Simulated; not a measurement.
# BaH2 (model cell, started as rutile): the cell at rest, part 2 of 2

Task: relax BaH2 (model cell, started as rutile) tightly.

DFT PBEsol, scalar-relativistic, plane waves, PAW.

So far. Step 2 (Probe on a coarse mesh): The coarse mesh shows a gap of 2.27 eV and a pressure of -2.1 GPa.

The structure was built from a prototype and need not be the compound's stable phase.

## (4) Bringing the structure to rest (continued)

ELF in the ab plane at fractional z = 0.000, with atoms of Ba and H within 0.2 Å of it. It is the smooth field of the valence electrons, not physical close to the nuclei.

Values in units of 1e-1, 16 rows by 16 columns, each cell a mean:
```
 1.2  5.5  8.6  7.3  2.3  0.1  0.1  0.2  0.6  1.3  0.9  0.6  3.6  7.9  7.9  2.8
 7.4  8.5  8.4  5.7  1.2  0.1  0.1  1.0  4.0  6.8  5.9  2.6  2.1  5.8  8.4  7.9
 8.4  8.1  6.2  2.6  0.3  0.1  0.4  3.2  8.1  9.7  9.6  7.9  4.0  2.9  5.8  7.9
 4.8  4.1  2.0  0.5  0.1  0.1  0.7  5.0  9.3 10.0 10.0  9.9  8.5  4.0  2.1  3.6
 0.6  0.4  0.2  0.1  0.1  0.1  0.7  4.7  9.2 10.0 10.0 10.0  9.9  7.9  2.6  0.6
 0.1  0.1  0.1  0.2  0.3  0.3  0.5  2.5  7.6  9.9 10.0 10.0 10.0  9.6  5.9  0.9
 0.1  0.2  0.7  1.9  2.6  1.8  0.8  1.0  3.8  8.4  9.9 10.0 10.0  9.7  6.8  1.3
 0.2  0.9  4.1  7.3  8.1  6.9  3.8  1.3  1.3  3.8  7.6  9.2  9.3  8.1  4.0  0.6
 0.3  2.8  8.0  9.7  9.9  9.8  8.5  4.5  1.3  1.0  2.5  4.7  5.0  3.2  1.0  0.2
 0.3  3.3  8.7 10.0 10.0 10.0  9.9  8.5  3.8  0.8  0.5  0.7  0.7  0.4  0.1  0.1
 0.3  1.5  6.8  9.8 10.0 10.0 10.0  9.8  6.9  1.8  0.3  0.1  0.1  0.1  0.1  0.1
 2.1  1.4  3.0  8.0  9.9 10.0 10.0  9.9  8.1  2.6  0.3  0.1  0.1  0.3  1.2  2.3
 7.2  5.4  2.9  3.7  8.0  9.8 10.0  9.7  7.3  1.9  0.2  0.1  0.5  2.6  5.7  7.3
 8.4  8.4  6.5  2.9  3.0  6.8  8.7  8.0  4.1  0.7  0.1  0.2  2.0  6.2  8.4  8.6
 3.9  7.0  8.4  5.4  1.4  1.5  3.3  2.8  0.9  0.2  0.1  0.4  4.1  8.1  8.5  5.5
 0.2  3.9  8.4  7.2  2.1  0.3  0.3  0.3  0.2  0.1  0.1  0.6  4.8  8.4  7.4  1.2
```
Columns run along a (5.8 Å), rows up along b (5.8 Å). Atoms in or near the plane, at fractional coordinates: Ba at (0.00, 0.00), H at (0.32, 0.32), H at (0.68, 0.68).

In this step the volume went from 24.15 to 24.15 Å³/atom.

## (5) Tight relaxation

Phonons need a cell at rest on their own settings, so the relaxation is repeated with tight tolerances on forces and stress, using the mesh and the filling of the phonon run that follows.

Contents of input.yaml:

```yaml
crystal:
  lattice:
    - [5.774110146, 0.0, 0.0]
    - [0.0, 5.774110146, 0.0]
    - [0.0, 0.0, 4.3454938757]
  atoms:
    - { symbol: Ba, position: [0.0, 0.0, 0.0] }
    - { symbol: Ba, position: [0.5, 0.5, 0.5] }
    - { symbol: H, position: [0.3186398961, 0.3186398961, 0.0] }
    - { symbol: H, position: [0.6813601039, 0.6813601039, 0.0] }
    - { symbol: H, position: [0.8186398961, 0.1813601039, 0.5] }
    - { symbol: H, position: [0.1813601039, 0.8186398961, 0.5] }
kpoints:
  mp_grid: { grid: [4, 4, 6] }
hamiltonian:
  xc: pbesol
scf:
  occupations: { method: fixed }
output:
  forces: true
  stress: true
  eigenvalues: true
relax:
  adjacent_minimum: "off"
  f_tol: 0.001
  max_steps: 60
  cell: { stress_tol: 0.01 }
```

Launch:

```sh
$ dft run input.yaml --threads 8 --pin off --max-ram 14336MiB --backend cpu --events-out ev --progress --plain --runs-dir out
```

Numbers of over 12 decimals in the logs are rounded to 6 here.

Log:

```text
[...]
Crystal: 6 atoms, lattice volume = 144.880 Å³
Basis set: ecut = 420 eV, 2835 PW (Γ), exchange–correlation on 80×80×60 points (8 copies of the dense FFT grid, shifted against one another)
Bands: 18, of which v1, the nominal top of the filled ones, is band 12 counted from 1 (11 counted from 0)
Symmetry: 16 space group operations
[...]
k-points: 24 of 96
[...]
cell:  # Å, volume = 144.6891 Å³
    - [5.768084, 0, 0.0]
    - [0.0, 5.768084, 0.0]
    - [0.0, 0.0, 4.348832]
  atoms:
    - { symbol: Ba, position: [0, 0, 0.0] }
    - { symbol: Ba, position: [0.500000, 0.500000, 0.500000] }
    - { symbol: H, position: [0.318652, 0.318652, 0.0] }
    - { symbol: H, position: [0.681348, 0.681348, 0.0] }
    - { symbol: H, position: [0.818652, 0.181348, 0.500000] }
    - { symbol: H, position: [0.181348, 0.818652, 0.500000] }
[key lines of the parts left out:]
SCF converged after 5 iterations
Free energy (F): -11789.777288 eV
Fermi energy:    3.038740 eV
P = ⅓ Tr σ = -0.0031 GPa (-0.031 kbar)
```

The job ended after 2.4 s (8 threads of Arm Neoverse V2, shared host; peak memory 0.51 GiB; 16 s of CPU time).

Relaxation path:

```
step  energy less that of the first step (eV)  largest force component (eV/Å)  pressure (GPa)  volume (Å³)
   1                                   0.0000                          0.0021           -0.02       144.88
   2                                  -0.0001                          0.0027            0.00       144.70
   3                                  -0.0001                          0.0010            0.00       144.69
  4*                                   0.0000                          0.0010            0.00       144.69
```

Relaxation steps marked * repeat the geometry before them on a plane-wave basis chosen anew for their cell, so energy and pressure can jump there.

The run keeps the 16 symmetry operations that it works with, so distortions that break them were not tested.

```
conventional cell, symmetrised  before  after  change
                         a (Å)   5.774  5.768  -0.1 %
                         b (Å)   5.774  5.768  -0.1 %
                         c (Å)   4.345  4.349  +0.1 %
              volume (Å³/atom)   24.15  24.11  -0.1 %
```

The relaxed structure:

```
Ba H
1.0
     5.76808    0.00000    0.00000
     0.00000    5.76808    0.00000
     0.00000    0.00000    4.34883
Ba H
2 4
Direct
  0.00000 0.00000 0.00000
  0.50000 0.50000 0.50000
  0.31865 0.31865 0.00000
  0.68135 0.68135 0.00000
  0.81865 0.18135 0.50000
  0.18135 0.81865 0.50000
```

This step gave:

```
pressure           : -0.003134 GPa
gap on the k-mesh  : 1.655 eV
volume per atom    : 24.11 Å³
direct gap on mesh : 1.655 eV
```

The largest force component left is 0.96 meV/Å and the pressure is -0.003 GPa, within the tolerances set. The cell now holds 24.11 Å³/atom.

## (6) Results

```json
{"space group after relaxation (within 0.01 Å)": "P4_2/mnm", "lattice constant a": "5.768 Å", "lattice constant b": "5.768 Å", "lattice constant c": "4.349 Å", "volume per atom": "24.1 Å³", "gap on the k-mesh": "1.66 eV"}
```

The largest force component left is 0.96 meV/Å and the pressure is -0.003 GPa, within the tolerances set. The cell now holds 24.11 Å³/atom. The relaxation keeps the symmetry of its start, so it says nothing on stability against lower symmetry. Spin-orbit coupling is left out, which can matter for the heavy elements here. The starting cell was built on a prototype and not taken from a measurement, so the phase need not exist.

[Logs are printed without paths, hosts, clocks, repeated set-up lines and the standing remarks that a program may print on its own settings, such as how far it seeks lower states.]

[Hosts, paths, dates, database ids (printed as entryN), source tags and the programs' standing remarks are cut or masked in the printed files.]
